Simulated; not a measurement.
# Y2COF MXene bilayer (AA) in a perpendicular field, part 2 of 4

Aim: how the Y2COF MXene bilayer (AA) screens a field along its normal, and what the field does to its bands. A positive field points along +c.

Plane-wave DFT, PBE-D3(BJ), built-in PAW.

So far. Step 2 (Relaxing the slab): The lattice constant a goes from 3.478 to 3.589 Å.

**3. Single point, field 0**

A sawtooth potential applies the field, turning back in the middle of the vacuum. With the dipole correction the typed value is the field outside the slab. The induced dipole is small, so the SCF threshold is tight.

The cell differs from the one that the last finished run ended in (c 56.967 → 29.365 Å).

Input file input.yaml:

```yaml
crystal:
  lattice:
    - [3.5887973114, 0.0, 0.0]
    - [-1.7943986557, 3.1079896407, 0.0]
    - [0.0, 0.0, 29.3647614133]
  atoms:
    - { symbol: F, position: [0.3333333333, 0.6666666667, 0.306489805], spin: 0.01 }
    - { symbol: "Y", position: [0.6666666667, 0.3333333333, 0.346543629], spin: 0.04 }
    - { symbol: C, position: [0.0, 0.0, 0.3909008402], spin: 0.48 }
    - { symbol: "Y", position: [0.3333333333, 0.6666666667, 0.4489730965], spin: 0.01 }
    - { symbol: O, position: [0.6666666667, 0.3333333333, 0.4782566631], spin: 0.01 }
    - { symbol: F, position: [0.3333333333, 0.6666666667, 0.5321345573], spin: -0.01 }
    - { symbol: "Y", position: [0.6666666667, 0.3333333333, 0.5626419343], spin: -0.05 }
    - { symbol: C, position: [0.0, 0.0, 0.6086746182], spin: -0.78 }
    - { symbol: "Y", position: [0.3333333333, 0.6666666667, 0.6702394281], spin: -0.01 }
    - { symbol: O, position: [0.6666666667, 0.3333333333, 0.693510195], spin: -0.06 }
magnetization:
  spin_polarized: true
kpoints:
  mp_grid: { grid: [18, 18, 1] }
  band_path:
    path: [[0, 0, 0], [0.5, 0, 0], [0.33333333, 0.33333333, 0], [0, 0, 0]]
    npoints: 16
hamiltonian:
  xc: pbe
  dispersion: d3bj
scf:
  occupations: { method: fermi_dirac, width: 0.02585 }
  convergence: { dr2_threshold: 1.0e-10 }
efield:
  axis: 3
  dipole_correction: true
  ramp_position: 0.97
  ramp_width: 0.06
  amplitude: 0
output:
  dos: { projected: true, e_range: [-6, 5] }
  bader: true
  write_potential: true
  write_density: true
  volumetric_format: npy
  elf: true
```

On the command line:

```bash
> dft run input.yaml --threads 4 --pin off --max-ram 12288MiB --backend cpu --events-out ev --progress --plain --runs-dir out
```

Numbers of over 12 decimals in the logs are rounded to 6 here.

What it wrote:

```text
[...]
Crystal: 10 atoms, lattice volume = 327.533 Å³
Basis set: ecut = 420 eV, 6321 PW (Γ)
Bands: 50, of which v1, the nominal top of the filled ones, is band 39 counted from 1 (38 counted from 0)
Symmetry: 6 space group operations
k-points: 37 of 324 (time reversal used)
[...]
Starting moments: Σ|m| = 1.46 μB on 10 of 10 sites
[...]
SCF iter   1: F=—  HF=-18643.668340 eV  |F-HF|=—  |Δ(HF+E_count)|=         —  Δρ=3.26e-2 (↑2.91e-2 ↓3.26e-2)  dr2=1.77e1  dr2_m=3.95e-2  M=-0.792 μB ∫|m|=1.502 μB  β_m=0.30  ethr=3.10e-3  p=-0.000 e·Å  D=-4.75e-8 V/Å  ΔV_dip=0.00 eV  dr2_dipole=2.71e-3  V_vac-E_F(+/−)=7.98/7.98 eV  ⟨swp⟩=7.7  Hψ=17632  notcnv=0
[...]
efield: sawtooth ramp at fractional position 0.9700 (set: `efield.ramp_position`, or a place that a band, a saddle search or an elastic batch's reference lends), width 0.0600; the density the first Hamiltonian is built on has a dipole p = -0.000 e·Å; the dipole correction subtracts the counter field D = -4.75e-8 V/Å, which shifts the + side's vacuum level by +0.00 eV against the − side's; the planar-averaged density in the ramp window peaks in size at 1.4e-6 e/Å³
[...]
SCF iter   2: F=—  HF=-18653.546193 eV  |F-HF|=—  |Δ(HF+E_count)|=    9.88e0  Δρ=1.43e-2 (↑1.29e-2 ↓1.43e-2)  dr2=4.34e0  dr2_m=1.84e-2  M=-0.732 μB ∫|m|=1.541 μB  β_m=0.42  ethr=3.10e-3  p=-0.016 e·Å  D=-8.83e-3 V/Å  ΔV_dip=0.26 eV  dr2_dipole=2.96e-3  V_vac-E_F(+/−)=6.66/6.40 eV  ⟨swp⟩=3.4  Hψ=7921  notcnv=0  defer=295
density mixer auto → msr1: a metal under ldos (density of states about μ 1.01 of a free-electron gas's, 62 screened modes)
SCF iter   3: F=—  HF=-18660.186382 eV  |F-HF|=—  |Δ(HF+E_count)|=    6.64e0  Δρ=7.65e-3 (↑7.65e-3 ↓7.43e-3)  dr2=4.23e-1  dr2_m=1.04e-2  M=-0.680 μB ∫|m|=1.744 μB  β_m=0.57  ethr=3.10e-3  p=-0.036 e·Å  D=-1.97e-2 V/Å  ΔV_dip=0.58 eV  dr2_dipole=3.09e-3  V_vac-E_F(+/−)=5.47/4.90 eV  ⟨swp⟩=4.0  Hψ=7051  notcnv=0  defer=261
[...]
SCF iter  16: F=-18660.576015 eV  HF=-18660.576015 eV  |F-HF|=4.00e-11  |Δ(HF+E_count)|=  1.09e-11  Δρ=2.70e-8 (↑2.70e-8 ↓2.61e-8)  dr2=6.36e-12  dr2_m=5.77e-13  M=-0.475 μB ∫|m|=2.032 μB  ethr=1.00e-12  p=-0.048 e·Å  D=-2.65e-2 V/Å  ΔV_dip=0.78 eV  dr2_dipole=2.24e-13  V_vac-E_F(+/−)=5.25/4.47 eV  ⟨swp⟩=24.1  Hψ=17349  notcnv=0
SCF 1 converged in 16 iterations: F = -18660.576015 eV  dr2 = 6.36e-12
[...]
NSCF: frozen V_eff on 49 k-points
efield: sawtooth ramp at fractional position 0.9700 (kept from the solve that this one continues, or follows in the run), width 0.0600; the density the first Hamiltonian is built on has a dipole p = -0.048 e·Å; the dipole correction subtracts the counter field D = -2.65e-2 V/Å, which shifts the + side's vacuum level by +0.78 eV against the − side's; the planar-averaged density in the ramp window peaks in size at 2.3e-6 e/Å³
SCF converged after 16 iterations
Magnetization: -0.4746 μB (38.7627 up, 39.2373 down)
Absolute magnetization: 2.0318 μB (∫|ρ↑−ρ↓|, with the PAW one-centre terms)
[...]
Per-site moments (μB) at R_I (Å): [(0.00735496, 0.982801), (0.046017, 0.982801), (0.490489, 1.009552), (0.00782301, 0.925379), (0.010226, 0.925379), (-0.012365, 0.931162), (-0.049557, 0.931162), (-0.779187, 1.020498), (-0.00770828, 0.899979), (-0.064725, 0.899979)]
Free energy (F): -18660.576015 eV
[...]
Internal energy: -18660.570734 eV  (E = F + TS)
E sigma→0 (E₀):  -18660.573375 eV
Entropy (-TS):   -0.005281 eV (-0.528 meV/atom)
Fermi energy:    1.810419 eV
Dipole field:    D = -0.026536 V/Å  (p = -0.048032 e·Å, saw-weighted, corrected)
Work function:   Φ+ = 5.2524 eV   Φ− = 4.4732 eV
Levels:          The Fermi level and band energies are counted from a zero that moves with the ramp; work functions are not
[...]
--- Band table (eV; the first three rows and the last of 74) ---
  k-point 0 ↑: bands = [... 35 lower, 1.2090, 1.7132, 1.7132, 2.8503, 2.8503, 4.8143, 5.4970, 5.4970, ... 7 higher]
  k-point 1 ↑: bands = [... 35 lower, 1.2339, 1.6218, 1.6935, 2.7399, 2.8178, 4.8478, 5.4364, 5.5330, ... 7 higher]
  k-point 2 ↑: bands = [... 35 lower, 1.2906, 1.4128, 1.6407, 2.4633, 2.7321, 4.8827, 5.3555, 5.5698, ... 7 higher]
  k-point 36 ↓: bands = [... 35 lower, 0.6709, 0.8518, 0.8822, 1.3024, 1.3029, 5.0805, 5.4039, 6.0409, ... 7 higher]
--- Bader charges: 10 sites ---
  site symbol  charge [e]  shift [e]    m [muB]
     0      F     -0.8383     0.0001     0.0076
     1      Y      1.9432     0.0001     0.0816
     2      C     -1.8815     0.0001     0.6313
     3      Y      2.0186     0.0001     0.0204
     4      O     -1.3844     0.0001     0.0108
     5      F     -0.8371     0.0001    -0.0140
     6      Y      2.0035     0.0002    -0.1104
     7      C     -1.6859     0.0001    -1.0096
     8      Y      2.0204     0.0001    -0.0236
     9      O     -1.3584     0.0001    -0.0686
  estimated error of the sums over rays = 6.1e-4 e
```

Wall time 1.7 min (4 threads of Arm Neoverse V2, shared host); peak memory 1.6 GiB.

In the SCF lines HF is the Harris–Foulkes energy and dr2 the Hartree energy of the density residual, in eV; the loop may stop once dr2 is under the threshold and the program's other checks hold. Hψ counts applications of the Hamiltonian.

Numbers from this step:

```
energy at zero smearing        : -18660.5734 eV
total moment                   : -0.4746 μB
work function, upper face      : 5.252 eV
work function, lower face      : 4.473 eV
dipole along the normal        : -0.04803 e·Å
step between the vacuum levels : 0.7792 eV
```

Running mean over a fixed 2.8 Å (it still follows the layers) of the planar mean; the ramp of the sawtooth is left out. Electron's electrostatic potential energy less the Fermi level against z:

```csv
z (Å),electron's electrostatic potential energy less the Fermi level (eV)
4,4.47
5,4.47
6,4.47
7,4.29
8,1.57
9,-3.75
10,-7.31
11,-6.36
12,-5.68
13,-6.61
14,-5.69
15,-5.33
16,-6.60
17,-7.67
18,-4.93
19,-6.49
20,-5.68
21,-1.81
22,4.02
23,5.20
24,5.25
25,5.25
26,5.25
```

The density of states has structure finer than the step of the table below, so its rows give means over 0.2 eV, whole bins alone (the curve runs from -6 to 1.99 eV). Peaks (eV: height): total -5.53: 23.2, -5.39: 12.3, -5.31: 14.3, -3.19: 16.4, -2.50: 18.2, -0.62: 13.1, -0.49: 14.2; up -5.53: 11.1, -5.31: 8.24, -3.30: 6.17, -3.19: 12.0, -2.55: 8.69, -1.67: 8.57, -0.62: 7.93; down -5.53: 12.2, -5.39: 8.26, -5.28: 7.57, -3.24: 7.84, -2.50: 9.82, -1.86: 8.37, -0.49: 9.74.

The density of states by energy, zero at the Fermi level; means over each step; values in states/eV a cell:

```csv
energy (eV),total,up,down
-5.8,7.61,4.10,3.51
-5.6,9.84,4.91,4.94
-5.4,8.47,3.92,4.56
-5.2,1.78,0.716,1.06
-5.0,0,0,0
-4.8,0,0,0
-4.6,0,0,0
-4.4,0,0,0
-4.2,0,0,0
-4.0,0,0,0
-3.8,0,0,0
-3.6,0.0908,0.0908,0
-3.4,5.84,2.75,3.09
-3.2,10.5,5.48,5.03
-3.0,8.81,4.59,4.22
-2.8,8.27,3.96,4.31
-2.6,12.5,6.18,6.34
-2.4,7.33,3.02,4.31
-2.2,5.09,2.75,2.34
-2.0,1.66,1.66,0
-1.8,3.42,0.615,2.80
-1.6,3.97,2.80,1.17
-1.4,1.19,0.677,0.511
-1.2,2.86,0.490,2.37
-1.0,5.91,3.43,2.48
-0.8,7.38,3.03,4.36
-0.6,10.4,5.31,5.07
-0.4,9.71,4.56,5.14
-0.2,3.91,2.11,1.81
0.0,2.57,1.42,1.15
0.2,3.27,1.50,1.77
0.4,2.93,1.92,1.01
0.6,1.45,1.07,0.382
0.8,0.618,0.618,0
1.0,0.293,0.293,0
1.2,0,0,0
```

Projected DOS per atom over height of the atomic layer and energy from the Fermi level. Layers: F Y C Y O F Y C Y O from below.

Ten even steps from '_' (0.0 states/eV) to '@' (9.8 states/eV), each cell a mean:
```
____________________
____________________
____________________
____________________
______________..____
____________________
____--________::____
____::________--____
____..________..____
____________________
____________________
__________________--
________==________--
________==________::
______..--________::
____________________
____________________
____________________
____________________
____________________
@@__________________
==__________________
```
Columns: height of the atomic layer (Å) from 9 to 20.4 (not evenly spaced); rows upwards: energy from the Fermi level (eV) from -5.96 to 1.96.

Projected DOS per atom, spin up over height of the atomic layer and energy from the Fermi level. Layers: F Y C Y O F Y C Y O from below.

Ten even steps from '0' (0.00 states/eV) to '9' (4.92 states/eV), each cell a mean:
```
0000000000
0000000000
0000000000
0000000000
0000000200
0000000100
0020000200
0130000100
0010000100
0010000000
0010000000
0000000004
0000400003
0000400002
0001300002
0000000000
0000000000
0000000000
0000000000
0000000000
9000000000
4000000000
```
Columns: height of the atomic layer (Å) from 9 to 20.4 (not evenly spaced); rows upwards: energy from the Fermi level (eV) from -5.96 to 1.96.

Projected DOS per atom, spin down over height of the atomic layer and energy from the Fermi level. Layers: F Y C Y O F Y C Y O from below.

Ten even steps from '0' (0.00 states/eV) to '9' (4.89 states/eV), each cell a mean:
```
0000000000
0000000000
0000000000
0000000000
0010000000
0010000000
0130000200
0010001400
0010000100
0000000000
0000000100
0000000002
0000400004
0000400002
0001300012
0000000000
0000000000
0000000000
0000000000
0000000000
9000000000
4000000000
```
Columns: height of the atomic layer (Å) from 9 to 20.4 (not evenly spaced); rows upwards: energy from the Fermi level (eV) from -5.96 to 1.96.

Deep bands are left out, so band numbers here count from the lowest band kept and differ from the log's. Electronic bands along the path, in eV, zero at the Fermi level; # counts the bands kept:

```csv
point,up #16,up #17,up #18,up #19,down #16,down #17,down #18,down #19
Γ,-0.10,-0.10,1.04,1.04,-0.16,-0.16,0.62,0.62
halfway,-0.48,-0.34,0.00,0.65,-0.52,-0.51,-0.33,0.38
M,-0.72,-0.44,-0.38,0.47,-0.77,-0.70,-0.50,0.29
halfway,-0.90,-0.61,-0.42,0.20,-0.90,-0.76,-0.52,-0.14
K,-1.03,-0.73,-0.53,0.00,-0.96,-0.93,-0.51,-0.51
halfway,-0.61,-0.49,-0.03,0.40,-0.69,-0.50,-0.29,0.05
Γ,-0.10,-0.10,1.04,1.04,-0.16,-0.16,0.62,0.62
```

Spin density in the ca plane at fractional y = 0.333, with atoms of Y and O within 0.2 Å of it.

Ten even steps from '0' (-0.11 e/Å³) to '9' (0.05 e/Å³), each cell a mean:
```
66666666666777788776666666666665544566666666
66666666666777777666666766665556555666655556
66666666666676666666666766666655666666630036
66666666666776666666666766666555666666643246
66666666666777777766666666666566555566666666
66666666666667788876666666666665433456666666
66666666666667899877666666666665422356666666
66666666666667899977666666666665322356666666
66666666666667789877666666666665433456666666
```
Columns run along c (16.0 Å, from fractional 0.19 to 0.74 of the cell), rows up along a (3.6 Å). Atoms in or near the plane, at fractional coordinates: Y at (0.35, 0.67), O at (0.48, 0.67), Y at (0.56, 0.67), O at (0.69, 0.67).

Valence density in the ca plane at fractional y = 0.333, with atoms of Y and O within 0.2 Å of it. It is the smooth field of the valence electrons, not physical close to the nuclei.

Ten steps, logarithmic in the rise over the least value, from '0' (0.0 e/Å³) to '9' (6.9 e/Å³), each cell a mean:
```
00000000112455432221234442223554322212244431
00000000024788642111247875336787521112368753
00000000025888752111359996347888631112489974
00000000025788742111358985347888631112479973
00000000013677532211235653225676422112356642
00000000112333332222233322122333322222233321
00000001222222233333333211122222333323332110
00000001222222233333343211222222333323443100
00000000122222233322333221122222233222333210
```
Columns run along c (16.0 Å, from fractional 0.19 to 0.74 of the cell), rows up along a (3.6 Å). Atoms in or near the plane, at fractional coordinates: Y at (0.35, 0.67), O at (0.48, 0.67), Y at (0.56, 0.67), O at (0.69, 0.67).

Electrostatic potential energy in the ca plane at fractional y = 0.333, with atoms of Y and O within 0.2 Å of it. With pseudopotentials it is smooth inside the atoms' cores, unlike the true potential.

Ten even steps from '0' (-52 eV) to '9' (7 eV), each cell a mean:
```
99999999999999999876557999999999999875568999
99999999999999999851014899999854798730026899
99999999999999998730002799999610388510005899
99999999999999998730003799999721498610015899
99999999999999999863236899999987999752247999
99999999999999999987778999988899999887788999
99999999999999999999999999987789999999999999
99999999999999999999999999987788999999999999
99999999999999999998889999988889999988889999
```
Columns run along c (16.0 Å, from fractional 0.10 to 0.64 of the cell; values clipped at the 3rd and 97th percentile), rows up along a (3.6 Å). Atoms in or near the plane, at fractional coordinates: Y at (0.35, 0.67), O at (0.48, 0.67), Y at (0.56, 0.67).

The work function of the upper face is 5.25 eV.

**4. Single point, field 0.03 V/Å**

input.yaml, as its differences from that of step 3:

```diff
@@ -34,6 +34,4 @@
   ramp_width: 0.06
-  amplitude: 0
+  amplitude: 0.03
 output:
-  dos: { projected: true, e_range: [-6, 5] }
-  bader: true
   write_potential: true
@@ -41,2 +39 @@
   volumetric_format: npy
-  elf: true
```

What it wrote:

```text
[...]
Crystal: 10 atoms, lattice volume = 327.533 Å³
Basis set: ecut = 420 eV, 6321 PW (Γ)
Bands: 50, of which v1, the nominal top of the filled ones, is band 39 counted from 1 (38 counted from 0)
Symmetry: 6 space group operations
k-points: 37 of 324 (time reversal used)
[...]
Starting moments: Σ|m| = 1.46 μB on 10 of 10 sites
[...]
k-point 0 ↑: bands = [... 35 lower, 1.2160, 1.7175, 1.7175, 2.8553, 2.8553, 4.7829, 5.4985, 5.4986, ... 7 higher]
  k-point 1 ↑: bands = [... 35 lower, 1.2409, 1.6260, 1.6979, 2.7449, 2.8227, 4.8181, 5.4368, 5.5303, ... 7 higher]
  k-point 2 ↑: bands = [... 35 lower, 1.2972, 1.4171, 1.6451, 2.4684, 2.7371, 4.8622, 5.3473, 5.5703, ... 7 higher]
  k-point 36 ↓: bands = [... 35 lower, 0.6739, 0.8587, 0.8867, 1.3053, 1.3064, 5.0845, 5.4062, 6.0386, ... 7 higher]
[key lines of the parts left out:]
SCF converged after 16 iterations
Magnetization: -0.4783 μB (38.7608 up, 39.2392 down)
Free energy (F): -18660.574905 eV
Fermi energy:    1.815557 eV
Dipole field:    D = -0.014337 V/Å  (p = -0.025950 e·Å, saw-weighted, corrected)
```

Wall time 91 s (4 threads); peak memory 1.6 GiB; 6 min of CPU time.

The dipole is -0.0260 e·Å, 0.0221 e·Å from its value without field.

**5. Atoms held, field -0.03 V/Å**

input.yaml, as its differences from that of step 4:

```diff
@@ -34,3 +34,3 @@
   ramp_width: 0.06
-  amplitude: 0.03
+  amplitude: -0.03
 output:
```

What it wrote:

```text
[...]
Crystal: 10 atoms, lattice volume = 327.533 Å³
Basis set: ecut = 420 eV, 6321 PW (Γ)
Bands: 50, of which v1, the nominal top of the filled ones, is band 39 counted from 1 (38 counted from 0)
Symmetry: 6 space group operations
k-points: 37 of 324 (time reversal used)
[...]
Starting moments: Σ|m| = 1.46 μB on 10 of 10 sites
[...]
k-point 0 ↑: bands = [... 35 lower, 1.2019, 1.7089, 1.7089, 2.8453, 2.8453, 4.8446, 5.4953, 5.4953, ... 7 higher]
  k-point 1 ↑: bands = [... 35 lower, 1.2268, 1.6175, 1.6892, 2.7348, 2.8127, 4.8762, 5.4357, 5.5356, ... 7 higher]
  k-point 2 ↑: bands = [... 35 lower, 1.2839, 1.4084, 1.6362, 2.4580, 2.7270, 4.9016, 5.3633, 5.5681, ... 7 higher]
  k-point 36 ↓: bands = [... 35 lower, 0.6679, 0.8448, 0.8776, 1.2994, 1.2995, 5.0763, 5.4015, 6.0431, ... 7 higher]
[key lines of the parts left out:]
SCF converged after 16 iterations
Magnetization: -0.4710 μB (38.7645 up, 39.2355 down)
Free energy (F): -18660.577787 eV
Fermi energy:    1.805170 eV
Dipole field:    D = -0.038730 V/Å  (p = -0.070103 e·Å, saw-weighted, corrected)
```

Run time: 93 s. Hardware: 4 threads; peak memory 1.6 GiB; 6.1 min of CPU time.

The dipole is -0.0701 e·Å, -0.0221 e·Å from its value without field.

**6. Single point, field 0.15 V/Å**

input.yaml, as its differences from that of step 5:

```diff
@@ -32,5 +32,5 @@
   dipole_correction: true
-  ramp_position: 0.97
-  ramp_width: 0.06
-  amplitude: -0.03
+  ramp_position: 0.9631
+  ramp_width: 0.0906
+  amplitude: 0.15
 output:
```

What it wrote:

```text
[...]
Crystal: 10 atoms, lattice volume = 327.533 Å³
Basis set: ecut = 420 eV, 6321 PW (Γ)
Bands: 50, of which v1, the nominal top of the filled ones, is band 39 counted from 1 (38 counted from 0)
Symmetry: 6 space group operations
k-points: 37 of 324 (time reversal used)
[...]
Starting moments: Σ|m| = 1.46 μB on 10 of 10 sites
[...]
k-point 0 ↑: bands = [... 35 lower, 1.2148, 1.7061, 1.7061, 2.8455, 2.8455, 4.6145, 5.4601, 5.4763, ... 7 higher]
  k-point 1 ↑: bands = [... 35 lower, 1.2398, 1.6141, 1.6866, 2.7353, 2.8130, 4.6558, 5.4065, 5.4870, ... 7 higher]
  k-point 2 ↑: bands = [... 35 lower, 1.2939, 1.4058, 1.6341, 2.4595, 2.7275, 4.7329, 5.2825, 5.5358, ... 7 higher]
  k-point 36 ↓: bands = [... 35 lower, 0.6572, 0.8572, 0.8749, 1.2881, 1.2915, 5.0707, 5.3867, 6.0001, ... 7 higher]
[key lines of the parts left out:]
SCF converged after 16 iterations
Magnetization: -0.4931 μB (38.7534 up, 39.2466 down)
Free energy (F): -18660.577092 eV
Fermi energy:    1.806507 eV
Dipole field:    D = 0.034488 V/Å  (p = 0.062426 e·Å, saw-weighted, corrected)
```

Wall time 89 s (4 threads); peak memory 1.6 GiB.

The dipole is 0.0624 e·Å, 0.110 e·Å from its value without field.

**7. Atoms held, field 0.25 V/Å**

input.yaml, as its differences from that of step 6:

```diff
@@ -34,3 +34,3 @@
   ramp_width: 0.0906
-  amplitude: 0.15
+  amplitude: 0.25
 output:
```

What it wrote:

```text
[...]
Crystal: 10 atoms, lattice volume = 327.533 Å³
Basis set: ecut = 420 eV, 6321 PW (Γ)
Bands: 50, of which v1, the nominal top of the filled ones, is band 39 counted from 1 (38 counted from 0)
Symmetry: 6 space group operations
k-points: 37 of 324 (time reversal used)
[...]
Starting moments: Σ|m| = 1.46 μB on 10 of 10 sites
[...]
k-point 0 ↑: bands = [... 35 lower, 1.2219, 1.7054, 1.7054, 2.8452, 2.8452, 4.4582, 5.3452, 5.4664, ... 7 higher]
  k-point 1 ↑: bands = [... 35 lower, 1.2470, 1.6129, 1.6859, 2.7352, 2.8128, 4.5035, 5.3394, 5.4300, ... 7 higher]
  k-point 2 ↑: bands = [... 35 lower, 1.2991, 1.4053, 1.6337, 2.4599, 2.7274, 4.6041, 5.2198, 5.4885, ... 7 higher]
  k-point 36 ↓: bands = [... 35 lower, 0.6520, 0.8641, 0.8727, 1.2824, 1.2877, 5.0667, 5.3792, 5.9763, ... 7 higher]
[key lines of the parts left out:]
SCF converged after 16 iterations
Magnetization: -0.5056 μB (38.7472 up, 39.2528 down)
Free energy (F): -18660.587020 eV
Fermi energy:    1.806767 eV
Dipole field:    D = 0.075227 V/Å  (p = 0.136166 e·Å, saw-weighted, corrected)
```

Elapsed: 100 s, on 4 threads; peak memory 1.6 GiB.

The dipole is 0.136 e·Å, 0.184 e·Å from its value without field.

(Continued in part 3 of 4.)

[Logs are printed without paths, hosts, clocks, repeated set-up lines and the standing remarks that a program may print on its own settings, such as how far it seeks lower states.]

[Hosts, paths, dates, database ids (printed as entryN), source tags and the programs' standing remarks are cut or masked in the printed files.]

[Maps of the electrostatic potential energy from the program leave out the sawtooth potential of an applied field or a dipole correction, so their vacuum need not be flat; planar profiles and work functions include it.]
